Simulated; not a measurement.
# SnGe (model cell, started as rocksalt type): a soft mode frozen in, part 3 of 3

Aim: this structure of SnGe (model cell, started as rocksalt type) is to be tested for unstable modes, and one is followed downhill.

DFT PBEsol, scalar-relativistic, plane waves, PAW; PAW set soft_1.

So far. Step 5 (Energy along the mode, all amplitudes (two of the runs …): The lowest of the steps tried is at 0.14 Å, 0.187 meV/atom below the parent; the bottom of the well need not coincide with a step. Step 7 (The new phase in its own primitive cell): The largest force component left is 0.23 meV/Å and the pressure is 0.005 GPa, within the tolerances set. The cell now holds 22.99 Å³/atom. The relaxed cell has a, b, c = 4.036, 5.523, 4.125 Å (conventional setting).

The structure was built from a prototype and need not be the compound's stable phase.

**8. Modes of the new phase, k-mesh 10×8×10**

A relaxed structure may still be a saddle point, so its zone-centre modes are computed. No field response is asked, since the mesh shows no gap.

Input file input.yaml:

```yaml
crystal:
  lattice:
    - [4.0362382206, 0.0, 0.0]
    - [0.0, 5.5232224276, 0.0]
    - [0.0, 0.0, 4.1248346766]
  atoms:
    - { symbol: Ge, position: [0.5, 0.5, 0.3406806892] }
    - { symbol: Ge, position: [0.0, 0.0, 0.6593193108] }
    - { symbol: Sn, position: [0.5, 0.0, 0.1601585894] }
    - { symbol: Sn, position: [0.0, 0.5, 0.8398414106] }
kpoints:
  mp_grid: { grid: [10, 8, 10] }
hamiltonian:
  xc: pbesol
  pseudopotentials: { kind: paw, paw: { folder: soft_1 }, xc_functional: pbe }
scf:
  occupations: { method: methfessel_paxton, width: 0.2 }
output:
  eigenvalues: true
phonons:
  method: dfpt
```

Command:

```console
> dft run input.yaml --threads 4 --pin off --max-ram 10240MiB --backend cpu --events-out ev --progress --plain --runs-dir out
```

Numbers of over 12 decimals in the logs are rounded to 6 here.

The log of the run:

```text
zone centre: on kpoints.mp_grid the ground state, and the responses unless they are solved on pairs of k-points, stand on 180 of the mesh's 800 k-points, reduced under 4 symmetry operations, with k and −k counted as one. Each operation leaves every solved displacement unchanged or reverses it
[...]
Crystal: 4 atoms, lattice volume = 91.955 Å³
Basis set: ecut = 420 eV, 1819 PW (Γ), exchange–correlation on 60×80×60 points (8 copies of the dense FFT grid, shifted against one another)
Bands: 34, of which v1, the nominal top of the filled ones, is band 28 counted from 1 (27 counted from 0)
Symmetry: 8 space group operations
k-points: 180 of 800 (irreducible under 4 space group operations, time reversal used)
[...]
SCF iter   1: F=—  HF=-20406.265110 eV  |F-HF|=—  |Δ(HF+E_count)|=         —  Δρ=1.66e-2  dr2=2.39e-1  ethr=3.10e-3  ⟨swp⟩=5.9  Hψ=24220  notcnv=0
[...]
SCF iter  11: F=-20406.216590 eV  HF=-20406.216590 eV  |F-HF|=7.28e-12  |Δ(HF+E_count)|=  7.28e-12  S|Δr|=    0.00e0  Δρ=2.53e-8  dr2=7.38e-13  ethr=1.00e-12  ⟨swp⟩=9.5  Hψ=29297  notcnv=0
SCF 1 converged in 11 iterations: F = -20406.216590 eV  dr2 = 7.38e-13
[...]
DFPT response loops at Γ: preconditioner auto → Kerker (q_TF=auto, 2.512 Å⁻¹) (partly filled bands, converged f_vac=0.000); β = 1.00, the filter's whole step (`scf.mixing.beta` (0.50) is not read by the response loops under this deck's `scf.mixing.preconditioner`; to damp them name `kerker` or `kerker_dos`, under which they read `scf.mixing.beta`, and type it under 1.00, their step now; both keys bind the ground state too); Broyden in place of MSR1
SCF converged after 11 iterations
[...]
Free energy (F): -20406.216590 eV
[...]
Internal energy: -20406.214481 eV  (E = F + TS)
E sigma→0 (E₀):  -20406.216063 eV
Entropy (-TS):   -0.002109 eV (-0.527 meV/atom)
Fermi energy:    10.649575 eV
[...]
--- Band table (eV; the first three rows and the last of 180) ---
  k-point 0: bands = [... 24 lower, 7.6522, 8.1225, 10.1357, 10.3632, 11.1243, 11.1502, 14.0436, 15.5064, ... 2 higher]
  k-point 1: bands = [... 24 lower, 7.9707, 8.2279, 9.3815, 10.8636, 11.2372, 11.2548, 14.4270, 15.4033, ... 2 higher]
  k-point 2: bands = [... 24 lower, 7.5427, 8.5420, 9.4325, 10.1835, 11.5596, 12.2902, 14.4110, 14.7862, ... 2 higher]
  k-point 179: bands = [... 24 lower, 6.2524, 6.2524, 6.3198, 6.3198, 13.3879, 13.3879, 13.9626, 13.9626, ... 2 higher]
--- Phonons (Γ-DFPT): 6 representative perturbations + reference, on 180 of 800 k-points (Σ response iterations 18) ---
  k mesh reduced under 4 symmetry operations, with k and −k counted as one. Each operation leaves every solved displacement unchanged or reverses it
  ASR residual: 6.168e-5 → 0.000e0 eV/Å²; symmetrization residual: 1.762e-5 eV/Å²
  ASR residual per site (eV/Å²): 6.17e-5 6.17e-5 5.43e-5 5.43e-5
  Γ frequencies (cm⁻¹): -18.74 0.00 0.00 0.00 40.33 49.25 115.71 133.44 137.73 143.51 149.08 154.05
  non-analytic LO–TO correction: not included (Born effective charges unavailable; polar crystals: no LO–TO splitting at Γ)
```

The job ended after 86 s (4 threads of Arm Neoverse V2, shared host; peak memory 2 GiB; 5.4 min of CPU time).

Numbers from this step:

```
sum-rule residual before enforcement                    : 6.17e-5 eV/Å²
point group                                             : mmm
highest optical mode at the zone centre (no LO-TO term) : 154.1 cm⁻¹
lowest optical zone-centre mode                         : -18.74 cm⁻¹
```

Patterns of degenerate modes are one choice out of their space. The modes at Γ (shares of kinetic energy by element, %) (negative means imaginary):

```
mode  frequency (cm⁻¹)  symmetry  Ge %  Sn %
   1             -18.7       B2g    42    58
   2               0.0  acoustic    38    62
   3               0.0  acoustic    38    62
   4               0.0  acoustic    38    62
   5              40.3        Ag    33    67
   6              49.2       B3g    40    60
   7             115.7       B3u    62    38
   8             133.4       B2g    58    42
   9             137.7       B1u    62    38
  10             143.5       B2u    62    38
  11             149.1        Ag    67    33
  12             154.1       B3g    60    40
```

Displacements in mode 1 (-18.7 cm⁻¹), the largest set to 1:
```
Ge1 -1.00  0.00  0.00
Ge2  1.00  0.00  0.00
Sn3  0.91  0.00  0.00
Sn4 -0.91  0.00  0.00
```

Displacements in mode 12 (154.1 cm⁻¹), the largest set to 1:
```
Ge1  0.00 -1.00  0.00
Ge2  0.00  1.00  0.00
Sn3  0.00  0.64  0.00
Sn4  0.00 -0.64  0.00
```

Before it was imposed, the acoustic sum rule was missed by 6.2e-5 eV/Å². Small misses are needed for a sound result but don't prove that mesh and cutoff are converged. The lowest optical mode is imaginary, 18.7i cm⁻¹, so the energy falls along it.

**9. Outcome**

```
unstable mode of the parent                                                      : q = (0, -0.5, -0.5), 12i cm⁻¹
depth at the lowest point sampled                                                : 0.187 meV/atom
largest atomic shift at that point                                               : 0.14 Å
space group reached (within 0.01 Å)                                              : Pmmn
energy gained over the parent (first relaxation, on the mesh of the frozen mode) : 2.15 meV/atom
volume per atom, phase reached                                                   : 23.0 Å³
lowest optical zone-centre mode, phase reached                                   : -18.7 cm⁻¹
highest optical mode at the zone centre (no LO-TO term), phase reached           : 154 cm⁻¹
```

Along this mode the structure falls into Pmmn, 2.15 meV/atom below the parent. At the parent's cell the well is 0.187 meV/atom deep on the steps tried, with its lowest point at a shift of 0.14 Å. Relaxing atoms and cell changes the gain by +1.97 meV/atom against the lowest step (energies at zero smearing). Most of the total comes from this relaxation. The new phase still has an imaginary mode at the zone centre of its cell, so it is a saddle point on the way to a lower structure. How so shallow a well moves with the k mesh was not tested. Of the 3 patterns followed to their end from this parent, this one ends 16.2 meV/atom above the lowest, Cmcm. Each path keeps the symmetry of its pattern, so a lower phase may lie along a pattern not tried. With no gap, or one that is small against the smearing, the frequencies hang on the k mesh and the smearing, most of all near Kohn anomalies. Spin-orbit coupling is left out, which can matter for the heavy elements here. The PAW files were made for PBE and serve the other functionals too. The starting cell was built on a prototype and not taken from a measurement, so the phase need not exist.

[Logs are printed without paths, hosts, clocks, repeated set-up lines and the standing remarks that a program may print on its own settings, such as how far it seeks lower states.]

[Hosts, paths, dates, database ids (printed as entryN), source tags and the programs' standing remarks are cut or masked in the printed files.]
